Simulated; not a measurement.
# Calculated records

```
! title: Simulated STM of Ni(100)-(2x1)-Se, hollow site
! method: plane-wave DFT, PBE-D3(BJ), built-in PAW; Tersoff-Hamann images (and 1 further level or step)
! program: unnamed code
! settings of one run: cutoff 420 eV, 12×24×1 k-mesh, Fermi-Dirac occupations, smearing width 0.05 eV, collinear spin, surface Ni(100)-(2x1)-Se, hollow site, biases (-0.2, -0.7, -1.5, 0.2, 0.7, 1.5) V, heights (2.5, 4) Å, PAW set soft 2, starting moments 0.7 0.7 0.7 0.7 0.7 0.7 0.7 0.7 0 μB
! cost: 4 runs, 13 min in all on 4 threads of Arm Neoverse V1, shared host (the runs of this entry)
! notes: The run is spin-polarised, with a total moment of 4.77 μB a cell (absolute 5.43). The program’s warnings: xc potential rough in thin density. The in-plane cell was held at the value typed in, not relaxed. Spin-orbit coupling is left out.
! work function: 4.25 eV
! filled states, sample bias -0.2 V, setpoint the mean density at 2.5 Å: corrugation 1.1 Å, highest over Se
! filled states, sample bias -0.2 V, setpoint the mean density at 4 Å: corrugation 0.47 Å, highest 1.1 Å off the nearest upper atom (Se)
! filled states, sample bias -0.7 V, setpoint the mean density at 2.5 Å: corrugation 1.1 Å, highest over Se
! filled states, sample bias -0.7 V, setpoint the mean density at 4 Å: corrugation 0.50 Å, highest 1.2 Å off the nearest upper atom (Se)
! filled states, sample bias -1.5 V, setpoint the mean density at 2.5 Å: corrugation 1.1 Å, highest over Se
! filled states, sample bias -1.5 V, setpoint the mean density at 4 Å: corrugation 0.60 Å, highest over Se
! empty states, sample bias +0.2 V, setpoint the mean density at 4 Å: corrugation 0.54 Å, highest over Se
! empty states, sample bias +0.7 V, setpoint the mean density at 4 Å: corrugation 0.58 Å, highest over Se
! empty states, sample bias +1.5 V, setpoint the mean density at 4 Å: corrugation 0.57 Å, highest over Se
CELL_PARAMETERS angstrom
4.97803 0.00000 0.00000
0.00000 2.48902 0.00000
0.00000 0.00000 24.03902
ATOMIC_POSITIONS crystal
Ni 0.25000 0.50000 0.35359
Ni 0.75000 0.50000 0.35359
Ni 0.00000 0.00000 0.42681
Ni 0.50000 0.00000 0.42681
Ni 0.25000 0.50000 0.49808
Ni 0.75000 0.50000 0.49932
Ni 0.99324 0.00000 0.57136
Ni 0.50676 0.00000 0.57136
Se 0.25000 0.50000 0.63800
```

[Logs are printed without paths, hosts, clocks, repeated set-up lines and the standing remarks that a program may print on its own settings, such as how far it seeks lower states.]

[Hosts, paths, dates, database ids (printed as entryN), source tags and the programs' standing remarks are cut or masked in the printed files.]
